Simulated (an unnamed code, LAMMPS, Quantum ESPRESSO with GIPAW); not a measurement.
# Melt-quench, DFT and GIPAW on a model amorphous hafnium silicate

Wanted: shifts and quadrupolar couplings for each kind of site, and the spectra that follow. The system is an amorphous hafnium silicate of 33 atoms, Hf3Si8O22.

### 1. Melt and quench

A disordered network takes many picoseconds of dynamics to form, which is cheap only with a classical potential.

8 SiO2 and 3 ZrO2 are placed at random in a cube, melted at 4000 K and cooled at 20 K/ps under a pair potential with partial charges, then annealed from 600 K and put through a short minimisation. The parameters are a working set for making starting structures, not a validated force field for this composition.

glass.data

```
glass

33 atoms
3 atom types

0 7.7970 xlo xhi
0 7.7970 ylo yhi
0 7.7970 zlo zhi

Masses

1 28.085 # Si
2 91.224 # Zr
3 15.999 # O

Atoms # charge

1 1 2.4000 1.6802 4.0337 2.7189
2 1 2.4000 4.5824 1.0044 4.3916
3 1 2.4000 0.7114 0.3837 3.0049
4 1 2.4000 2.9315 5.8748 1.2037
5 1 2.4000 2.4571 6.2349 3.3742
6 1 2.4000 3.9982 6.7704 4.2626
7 1 2.4000 2.8774 3.7022 7.1121
8 1 2.4000 6.8733 2.7804 0.8059
9 2 2.4000 1.3256 1.8549 5.8388
10 2 2.4000 1.2413 5.2798 1.2625
11 2 2.4000 6.0258 0.4669 2.0907
12 3 -1.2000 1.7044 4.9950 4.4577
13 3 -1.2000 0.1545 4.1129 6.9652
14 3 -1.2000 6.5283 2.8908 2.9435
15 3 -1.2000 6.9023 0.1113 7.7181
16 3 -1.2000 4.1492 7.3119 7.5600
17 3 -1.2000 3.0045 1.0701 1.0980
18 3 -1.2000 5.1721 3.3241 0.2908
19 3 -1.2000 0.4387 0.7592 4.7426
20 3 -1.2000 1.4835 6.4847 5.5294
21 3 -1.2000 7.5494 5.1304 5.3028
22 3 -1.2000 4.9034 4.7655 4.5034
23 3 -1.2000 5.5274 0.6403 5.8515
24 3 -1.2000 5.2652 5.2166 2.6696
[... 6 lines left out ...]
31 3 -1.2000 2.8823 2.8749 4.1317
32 3 -1.2000 0.6162 1.2439 1.2995
33 3 -1.2000 7.7488 4.9359 3.2872
```

in.glass

```
units metal
atom_style charge
boundary p p p
read_data glass.data
pair_style hybrid/overlay coul/dsf 0.25 8.0 pedone 5.5
pair_coeff * * coul/dsf
pair_coeff 1 1 pedone 0 1 1 20 # Si-Si
pair_coeff 1 2 pedone 0 1 1 20 # Si-Zr
pair_coeff 1 3 pedone 0.340554 2.0067 2.1 1 # Si-O
pair_coeff 2 2 pedone 0 1 1 20 # Zr-Zr
pair_coeff 2 3 pedone 0.206237 2.479675 2.436997 1 # Zr-O
pair_coeff 3 3 pedone 0.042395 1.379316 3.618701 22 # O-O
neigh_modify every 1 delay 0 check yes one 4000
minimize 1e-6 1e-6 300 3000
reset_timestep 0
timestep 0.001
velocity all create 4000 5223 mom yes rot yes
thermo_style custom step temp pe press vol density
thermo 5000
fix 1 all nvt temp 4000 4000 0.1
run 20000
unfix 1
timestep 0.002
thermo 7708
dump 1 all custom 18500 quench.dump id type xs ys zs
dump_modify 1 sort id
fix 2 all nvt temp 4000 300 0.1
run 92500
unfix 2
undump 1
thermo 2500
fix 3 all npt temp 600 300 0.1 iso 1.0 1.0 1.0
run 15000
unfix 3
fix 4 all box/relax iso 0.0
minimize 1e-10 1e-8 2000 20000
write_dump all custom final.dump id type xs ys zs modify sort id
```

The run is started by

```console
> lmp -in in.glass -log none -nocite
```

Numbers of over 12 decimals in the logs are rounded to 6 here.

What it wrote:

```text
LAMMPS
  orthogonal box = (0 0 0) to (7.797 7.797 7.797)
  33 atoms
   Step          Temp          E_pair         E_mol          TotEng         Press
         0   0             -158.51681      0             -158.51681      411753.83
        81   0             -558.73816      0             -558.73816     -3667.7215
81 steps with 33 atoms
Minimization stats:
  Stopping criterion = linesearch alpha is zero
  Energy initial, next-to-last, final =
     -158.516806667417   -558.73815823537   -558.73815823537
   Step          Temp          PotEng         Press          Volume        Density
         0   4000          -558.73816      33615.3        474.00465      2.9788865
      5000   3623.4377     -545.1072      -20271.007      474.00465      2.9788865
     10000   3719.8099     -540.72672     -49005.057      474.00465      2.9788865
     15000   3524.2766     -532.37265     -37001.04       474.00465      2.9788865
     20000   4592.2496     -541.08548     -25328.198      474.00465      2.9788865
20000 steps with 33 atoms
   Step          Temp          PotEng         Press          Volume        Density
     20000   4592.2496     -541.08548     -25328.198      474.00465      2.9788865
     23124   4787.1089     -531.58848      94438.059      474.00465      2.9788865
     30832   3918.7665     -545.94349     -14369.68       474.00465      2.9788865
     38540   3368.6712     -543.71651     -49696.227      474.00465      2.9788865
     46248   2837.6061     -548.04633     -1493.4156      474.00465      2.9788865
     53956   2282.262      -549.32293      20074.69       474.00465      2.9788865
     61664   2002.9611     -551.54256     -26641.715      474.00465      2.9788865
     69372   1846.7804     -553.00717      6467.4304      474.00465      2.9788865
     77080   1595.0593     -554.73396     -44550.683      474.00465      2.9788865
     84788   1211.5012     -555.46101      10505.97       474.00465      2.9788865
     92496   917.44928     -556.28148      1991.9906      474.00465      2.9788865
    100204   696.86445     -558.61063     -15845.421      474.00465      2.9788865
    107912   394.5665      -559.23296     -24747.102      474.00465      2.9788865
    112500   282.93619     -560.0162      -25715.083      474.00465      2.9788865
92500 steps with 33 atoms
   Step          Temp          PotEng         Press          Volume        Density
    112500   282.93619     -560.0162      -25715.083      474.00465      2.9788865
    115000   534.31427     -558.79898     -14281.256      439.08504      3.2157918
    117500   685.76387     -559.65833     -15813.814      443.88992      3.1809825
    120000   479.87355     -559.99835      2278.8892      433.36255      3.2582558
    122500   383.96952     -560.30624      5052.9958      438.49427      3.2201243
    125000   386.34305     -560.82093     -3916.4529      433.7264       3.2555225
    127500   297.4037      -560.71794     -14466.654      441.97269      3.1947812
15000 steps with 33 atoms
WARNING: Energy due to 1 extra global DOFs will be included in minimizer energies
   Step          Temp          PotEng         Press          Volume        Density
    127500   297.4037      -560.71794     -14466.654      441.97269      3.1947812
    127586   297.4037      -561.61978      3124.8771      436.40379      3.2355495
86 steps with 33 atoms
Minimization stats:
  Stopping criterion = energy tolerance
  Energy initial, next-to-last, final =
      -560.71794275769  -561.619777101913  -561.619777115819
```

After the quench: Zr replaced by Hf.

### 2. Relaxing the model

Shieldings move by ppm for hundredths of an ångström, so the atoms must first be relaxed by DFT. Cell and atoms are free.

This step: DFT, PBE, plane waves, PAW, scalar-relativistic, relaxation; PAW set soft_1 (unnamed code).

input.yaml

```yaml
crystal:
  lattice:
    - [7.5851266758, 0.0, 0.0]
    - [0.0, 7.5851266758, 0.0]
    - [0.0, 0.0, 7.5851266758]
  atoms:
    - { symbol: Hf, position: [0.074898, 0.074846, 0.196782] }
    - { symbol: Hf, position: [0.447926, 0.965321, 0.407911] }
    - { symbol: Hf, position: [0.09375, 0.648274, 0.127924] }
    - { symbol: Si, position: [0.411371, 0.714852, 0.783022] }
    - { symbol: Si, position: [0.913196, 0.236591, 0.813948] }
    - { symbol: Si, position: [0.68137, 0.536831, 0.242827] }
    - { symbol: Si, position: [0.961847, 0.517716, 0.528861] }
    - { symbol: Si, position: [0.505203, 0.312491, 0.718483] }
    - { symbol: Si, position: [0.893412, 0.927401, 0.583574] }
    - { symbol: Si, position: [0.694306, 0.862439, 0.068834] }
    - { symbol: Si, position: [0.480474, 0.223102, 0.091926] }
    - { symbol: O, position: [0.915086, 0.025314, 0.768481] }
    - { symbol: O, position: [0.090596, 0.512941, 0.362996] }
    - { symbol: O, position: [0.468707, 0.521433, 0.709678] }
    - { symbol: O, position: [0.407335, 0.226295, 0.897516] }
    - { symbol: O, position: [0.705551, 0.279718, 0.793864] }
    - { symbol: O, position: [0.837229, 0.558285, 0.101479] }
    - { symbol: O, position: [0.00103, 0.244448, 0.00278] }
    - { symbol: O, position: [0.357259, 0.847401, 0.634812] }
    - { symbol: O, position: [0.764902, 0.484171, 0.428183] }
    - { symbol: O, position: [0.905134, 0.876432, 0.112769] }
    - { symbol: O, position: [0.627035, 0.063444, 0.119759] }
    - { symbol: O, position: [0.33203, 0.152288, 0.218081] }
    - { symbol: O, position: [0.700099, 0.942738, 0.510163] }
    - { symbol: O, position: [0.004824, 0.043659, 0.449427] }
    - { symbol: O, position: [0.607249, 0.746149, 0.237861] }
    - { symbol: O, position: [0.235729, 0.845953, 0.250261] }
    - { symbol: O, position: [0.947104, 0.718328, 0.594531] }
    - { symbol: O, position: [0.462352, 0.210227, 0.548401] }
    - { symbol: O, position: [0.997202, 0.374263, 0.676058] }
    - { symbol: O, position: [0.545283, 0.407579, 0.160627] }
    - { symbol: O, position: [0.254401, 0.673191, 0.917429] }
    - { symbol: O, position: [0.590012, 0.789601, 0.901627] }
  symmetry: { detect: false }
kpoints:
  mp_grid: { grid: [2, 2, 2] }
scf:
  occupations: { method: fermi_dirac, width: 0.05 }
hamiltonian:
  xc: pbe
  pseudopotentials: { kind: paw, paw: { folder: soft_1 } }
output:
  forces: true
  stress: true
relax:
  f_tol: 0.04
  max_steps: 150
  escape_saddle: false
  cell: { stress_tol: 0.4, fix: [] }
```

The run is started by

```console
> dft run input.yaml --threads 4 --pin off --max-ram 16384MiB --backend cpu --events-out ev --progress --plain --runs-dir out
```

What it wrote:

```text
Engine: dft, aarch64-unknown-linux-gnu
Pseudopotentials: kind: paw
Pseudopotential: Hf, paw, valence charge 26, recommended cutoff 420 eV (normal), soft_1/Hf.paw
Pseudopotential: Si, paw, valence charge 4, recommended cutoff 420 eV (normal), soft_1/Si.paw
Pseudopotential: O, paw, valence charge 6, recommended cutoff 420 eV (normal), soft_1/O.paw
Functional definition: PBE
  parameter kappa = 0.804
  parameter beta = 0.066725
  exchange = pbe_x(kappa = kappa, mu = beta*pi^2/3)
  correlation = pbe_c(beta = beta)
Crystal: 33 atoms, lattice volume = 436.404 Å³
Basis set: ecut = 420 eV, 8409 PW (Γ), exchange–correlation on 108×108×108 points (8 copies of the dense FFT grid, shifted against one another)
Bands: 154, of which v1, the nominal top of the filled ones, is band 121 counted from 1 (120 counted from 0)
Symmetry: 1 space group operations
k-points: 8
Non-local potential: Hf, projectors of the file, l = 0: 3, l = 1: 2, l = 2: 2, l = 3: 3
Non-local potential: Si, projectors of the file, l = 0: 2, l = 1: 2, l = 2: 1
Non-local potential: O, projectors of the file, l = 0: 2, l = 1: 2, l = 2: 1
PAW form: soft (Blöchl's): semilocal exchange-correlation on the pseudo side does not see the compensation charge
PAW one-centre angular grid: Hf, 590 points (default); XC on 64 Gauss nodes
PAW one-centre angular grid: Si, 110 points (default); XC on 64 Gauss nodes
PAW one-centre angular grid: O, 110 points (default); XC on 64 Gauss nodes
Initial density: superposition of atomic densities (chi_scale 0.1, normalization cell, long waves kept (reshape's long-wave potential 0.96 eV rms))
Initial wavefunctions: pseudopotential atomic-orbital guess
Functional: x = pbe(κ = 0.804, μ = 0.219515), c = pbe(β = 0.066725)
SCF iter   1: F=—  HF=-64818.402239 eV  |F-HF|=—  |Δ(HF+E_count)|=         —  Δρ=1.83e-1  dr2=5.21e2  ethr=3.10e-3  ⟨swp⟩=6.1  Hψ=5049  notcnv=0  defer=39
preconditioner: auto → LDOS  [metal: Δε(μ)=0.049 eV  Ē_g=16.113 eV  σ=0.050 eV  W_gap=0.24  n_scr=92 (ndim 8)  ℏωp=26.2 eV  f_vac=0.060  D(μ)=19.78/eV (n_scr^D=170)  β→1.0]
SCF iter   2: F=—  HF=-64782.238959 eV  |F-HF|=—  |Δ(HF+E_count)|=    3.62e1  Δρ=1.16e-1  dr2=3.55e1  ethr=3.10e-3  ⟨swp⟩=4.4  Hψ=3711  notcnv=0  defer=129
preconditioner: auto → Resta (q_TF=auto, 2.473 Å⁻¹)  ε∞=4.2  [insulator: Δε(μ)=2.186 eV  Ē_g=14.742 eV  σ=0.050 eV  W_gap=1.00  n_scr=92 (ndim 8)  ℏωp=26.4 eV  f_vac=0.140  D(μ)=0.00/eV (n_scr^D=0)  ε∞_Penn≈4.2  β→0.5]
SCF iter   3: F=—  HF=-64775.136744 eV  |F-HF|=—  |Δ(HF+E_count)|=    7.10e0  Δρ=5.01e-2  dr2=8.56e0  ethr=3.10e-3  ⟨swp⟩=4.0  Hψ=3270  notcnv=0  defer=201
SCF iter   4: F=—  HF=-64773.649295 eV  |F-HF|=—  |Δ(HF+E_count)|=    1.49e0  Δρ=1.82e-2  dr2=1.47e0  ethr=3.10e-3  ⟨swp⟩=2.1  Hψ=2256  notcnv=0  defer=223
SCF iter   5: F=—  HF=-64773.435796 eV  |F-HF|=—  |Δ(HF+E_count)|=   2.13e-1  Δρ=7.46e-3  dr2=3.43e-1  ethr=6.08e-4  ⟨swp⟩=3.1  Hψ=2460  notcnv=0  defer=224
SCF iter   6: F=—  HF=-64773.398156 eV  |F-HF|=—  |Δ(HF+E_count)|=   3.76e-2  Δρ=4.03e-3  dr2=9.16e-2  ethr=1.42e-4  ⟨swp⟩=3.9  Hψ=2048  notcnv=0  defer=224
SCF iter   7: F=—  HF=-64773.376642 eV  |F-HF|=—  |Δ(HF+E_count)|=   2.15e-2  Δρ=1.25e-3  dr2=7.58e-3  ethr=3.78e-5  ⟨swp⟩=2.9  Hψ=2074  notcnv=0  defer=224
SCF iter   8: F=—  HF=-64773.378893 eV  |F-HF|=—  |Δ(HF+E_count)|=   2.25e-3  Δρ=6.91e-4  dr2=1.93e-3  ethr=3.13e-6  ⟨swp⟩=2.0  Hψ=2230  notcnv=0  defer=224
SCF iter   9: F=—  HF=-64773.379295 eV  |F-HF|=—  |Δ(HF+E_count)|=   4.01e-4  Δρ=2.23e-4  dr2=2.14e-4  ethr=7.96e-7  ⟨swp⟩=2.0  Hψ=1968  notcnv=0  defer=224
SCF iter  10: F=—  HF=-64773.379356 eV  |F-HF|=—  |Δ(HF+E_count)|=   6.14e-5  Δρ=1.08e-4  dr2=5.39e-5  ethr=8.85e-8  ⟨swp⟩=2.0  Hψ=1976  notcnv=0  defer=224
SCF iter  11: F=—  HF=-64773.380063 eV  |F-HF|=—  |Δ(HF+E_count)|=   7.07e-4  Δρ=5.45e-5  dr2=1.36e-5  ethr=2.23e-8  ⟨swp⟩=2.0  Hψ=2032  notcnv=0  defer=224
[...]
SCF converged after 4 iterations
Free energy (F): -64776.262234 eV
Harris-Foulkes:  -64776.262234 eV  (|F-HF|=1.66e-8)
Internal energy: -64776.262234 eV  (E = F + TS)
E sigma→0 (E₀):  -64776.262234 eV
Fermi energy:    6.256004 eV
--- Per-component energies (eV) ---
  E_band       = -1522.227257
  E_kinetic    = 5322.228099
  E_local      = -40918.720142  (includes V_loc(G=0)·N_el)
  E_nonlocal   = 1515.661229
  E_hartree    = 18449.157993
  E_xc         = -2831.317318
  E_vxc        = -3162.862639  (∫ρ·V_xc dr)
  E_paw        = -30788.369578  (= ΣΔE_a)
  E_vpaw       = -1176.866819  (= ΣTr[D̂ρ^β])
  E_aug_tail   = 0.018224  (compensation charges beyond the density's cutoff)
  E_ewald      = -15524.920743
  E_smearing   = -0.000000  (= −TS)
  E_closure    = -0.000000  (closes the sum)
  Σ components = -64776.262234   (vs F -64776.262234, Δ=0.00e0)
--- Forces (eV/Å), atoms counted from 1 ---
  atom   1  Hf    -0.00203858     0.00086484    -0.00621939
  atom   2  Hf     0.00222600    -0.00644916     0.01906846
  atom   3  Hf    -0.00110864     0.00263454    -0.00090308
  atom   4  Si    -0.00235560     0.00468912    -0.00522144
  atom   5  Si     0.00190848    -0.00174065    -0.00492163
  atom   6  Si    -0.00408773    -0.00579400    -0.00000836
  atom   7  Si    -0.00548222    -0.00024614    -0.00243563
  atom   8  Si    -0.00159211    -0.00093050    -0.00335095
  atom   9  Si    -0.00258456     0.00055342     0.00836413
  atom  10  Si     0.00240462     0.00343171    -0.00454934
  atom  11  Si     0.00516730     0.00443384     0.00071397
  atom  12  O     -0.00041409     0.00153983    -0.00110803
  atom  13  O     -0.00441644    -0.00331143     0.00365158
  atom  14  O     -0.00037088    -0.00212520     0.00101842
[...]
atom  29  O      0.00088953    -0.00204803    -0.00214329
  atom  30  O     -0.00079043    -0.00038633     0.00247567
  atom  31  O      0.00011814    -0.00361896    -0.00335909
  atom  32  O     -0.00179194    -0.00057967     0.00211324
  atom  33  O      0.00193682    -0.00142123     0.00173247
  max |Σ_I F_I| component: 9.36e-5 eV/Å
--- Stress (GPa, compression-positive) ---
       -0.031430      -0.003744      -0.022234
       -0.003748      -0.004907       0.039897
       -0.022233       0.039894       0.048937
  P = ⅓ Tr σ = 0.0042 GPa (0.042 kbar)
--- Relaxed structure (12 steps of the walk, 12 accepted, 2 SCFs on fresh bases) ---
  F+E_penalty+E_count = -64776.26223448 eV   max|allowed force component| = 1.907e-2 eV/Å   (the final SCF, on the basis selected at the relaxed cell)
  cell:  # Å, volume = 460.8302 Å³
    - [7.449679, -0.018535, -0.324374]
    - [-0.018535, 7.733820, 0.253971]
    - [-0.324374, 0.253971, 8.020973]
  atoms:
    - { symbol: Hf, position: [0.066850, 0.073669, 0.176476] }
    - { symbol: Hf, position: [0.393367, 0.989408, 0.477935] }
    - { symbol: Hf, position: [0.124424, 0.658237, 0.161206] }
    - { symbol: Si, position: [0.409674, 0.700527, 0.816916] }
    - { symbol: Si, position: [0.909602, 0.248131, 0.780487] }
    - { symbol: Si, position: [0.732018, 0.509023, 0.230001] }
    - { symbol: Si, position: [0.976166, 0.547015, 0.523085] }
    - { symbol: Si, position: [0.479842, 0.314347, 0.742156] }
    - { symbol: Si, position: [0.866251, 0.951054, 0.538170] }
    - { symbol: Si, position: [0.695072, 0.844989, 0.066328] }
    - { symbol: Si, position: [0.484878, 0.199082, 0.100896] }
    - { symbol: O, position: [0.929169, 0.059084, 0.700579] }
    - { symbol: O, position: [0.135001, 0.544700, 0.395631] }
    - { symbol: O, position: [0.442681, 0.521659, 0.727264] }
    - { symbol: O, position: [0.392648, 0.228606, 0.911552] }
    - { symbol: O, position: [0.696139, 0.288951, 0.774127] }
    - { symbol: O, position: [0.902920, 0.515966, 0.117930] }
    - { symbol: O, position: [-0.0047394, 0.216597, -0.028016] }
    - { symbol: O, position: [0.327607, 0.838964, 0.668587] }
    - { symbol: O, position: [0.789419, 0.469759, 0.428489] }
    - { symbol: O, position: [0.922128, 0.859180, 0.082909] }
    - { symbol: O, position: [0.624113, 0.034440, 0.111598] }
    - { symbol: O, position: [0.326027, 0.169591, 0.229942] }
    - { symbol: O, position: [0.648486, 0.948675, 0.493116] }
    - { symbol: O, position: [-0.046910, 0.067401, 0.385002] }
[...]
- { symbol: O, position: [0.394289, 0.212030, 0.584437] }
    - { symbol: O, position: [1.012536, 0.413785, 0.689809] }
    - { symbol: O, position: [0.589681, 0.368064, 0.162766] }
    - { symbol: O, position: [0.282046, 0.664441, 0.971883] }
    - { symbol: O, position: [0.606673, 0.785455, 0.887147] }
```

Elapsed: 2.5 min, on 4 threads of Arm Neoverse V1, shared host; peak memory 1.7 GiB; 9.7 min of CPU time.

Step by step:

```csv
step,energy less that of the first step (eV),largest force component (eV/Å),pressure (GPa),volume (Å³)
1,0.0000,3.3147,3.64,436.40
2,-1.5694,1.8813,3.69,431.60
3,-2.2116,0.9907,-0.16,444.08
4,-2.5383,0.4839,0.02,448.69
5,-2.6549,0.2610,-0.10,453.77
6,-2.6564,0.3965,-0.71,458.85
7,-2.7142,0.3513,0.14,457.07
8,-2.7256,0.0563,-0.01,457.25
9,-2.7265,0.0201,0.01,457.22
10*,-2.8603,0.0231,0.46,457.22
11,-2.8719,0.0531,0.01,459.76
12,-2.8722,0.1399,0.07,460.61
13,-2.8727,0.0187,-0.01,460.83
14*,-2.8822,0.0191,0.00,460.83
```

Relaxation steps marked * repeat the geometry before them on a plane-wave basis chosen anew for their cell, so energy and pressure can jump there.

```csv
cell as run,before,after,change
a (Å),7.585,7.457,-1.7 %
b (Å),7.585,7.738,+2.0 %
c (Å),7.585,8.032,+5.9 %
α (°),90.00,86.30,-4.1 %
β (°),90.00,94.81,+5.3 %
γ (°),90.00,90.36,+0.4 %
volume (Å³/atom),13.22,13.96,+5.6 %
```

The atoms that moved most (Å, as changes of fractional coordinates times the final cell):

```csv
atom,dx,dy,dz,length
Hf2,-0.430,0.205,0.585,0.755
O25,-0.365,0.168,-0.494,0.637
O12,0.126,0.244,-0.541,0.606
O29,-0.519,0.024,0.312,0.606
O17,0.485,-0.324,0.100,0.592
O13,0.320,0.253,0.255,0.481
O26,0.235,-0.345,-0.235,0.479
O32,0.188,-0.054,0.426,0.469
```

Final coordinates:

```cif
data_structure
_symmetry_space_group_name_H-M 'P 1'
_symmetry_Int_Tables_number 1
_cell_length_a 7.4568
_cell_length_b 7.7380
_cell_length_c 8.0315
_cell_angle_alpha 86.303
_cell_angle_beta 94.811
_cell_angle_gamma 90.361
_cell_volume 460.83
loop_
_atom_site_label
_atom_site_type_symbol
_atom_site_fract_x
_atom_site_fract_y
_atom_site_fract_z
_atom_site_occupancy
Hf1 Hf 0.06685 0.07367 0.17648 1
Hf2 Hf 0.39337 0.98941 0.47793 1
Hf3 Hf 0.12442 0.65824 0.16121 1
Si4 Si 0.40967 0.70053 0.81692 1
Si5 Si 0.90960 0.24813 0.78049 1
Si6 Si 0.73202 0.50902 0.23000 1
Si7 Si 0.97617 0.54702 0.52309 1
Si8 Si 0.47984 0.31435 0.74216 1
Si9 Si 0.86625 0.95105 0.53817 1
Si10 Si 0.69507 0.84499 0.06633 1
Si11 Si 0.48488 0.19908 0.10090 1
O12 O 0.92917 0.05908 0.70058 1
O13 O 0.13500 0.54470 0.39563 1
O14 O 0.44268 0.52166 0.72726 1
O15 O 0.39265 0.22861 0.91155 1
O16 O 0.69614 0.28895 0.77413 1
O17 O 0.90292 0.51597 0.11793 1
O18 O 0.99526 0.21660 0.97198 1
O19 O 0.32761 0.83896 0.66859 1
O20 O 0.78942 0.46976 0.42849 1
O21 O 0.92213 0.85918 0.08291 1
O22 O 0.62411 0.03444 0.11160 1
O23 O 0.32603 0.16959 0.22994 1
O24 O 0.64849 0.94867 0.49312 1
O25 O 0.95309 0.06740 0.38500 1
O26 O 0.63755 0.70245 0.21123 1
O27 O 0.22960 0.86807 0.27589 1
O28 O 0.93869 0.75037 0.56535 1
O29 O 0.39429 0.21203 0.58444 1
O30 O 0.01254 0.41379 0.68981 1
O31 O 0.58968 0.36806 0.16277 1
O32 O 0.28205 0.66444 0.97188 1
O33 O 0.60667 0.78546 0.88715 1
```

[end of part 1 of 3]

[Banner, clock, file and message-heading lines were taken out of the pw.x and gipaw.x logs.]

[Logs are printed without paths, hosts, clocks, repeated set-up lines and the standing remarks that a program may print on its own settings, such as how far it seeks lower states.]

[Hosts, paths, dates, database ids (printed as entryN), source tags and the programs' standing remarks are cut or masked in the printed files.]

[Where a shifted k mesh is named, it is that of the shielding runs; field gradients and relaxations by the unnamed code can have run on the unshifted mesh.]

[This study's Quantum ESPRESSO runs used a patched development version (8.0dev).]
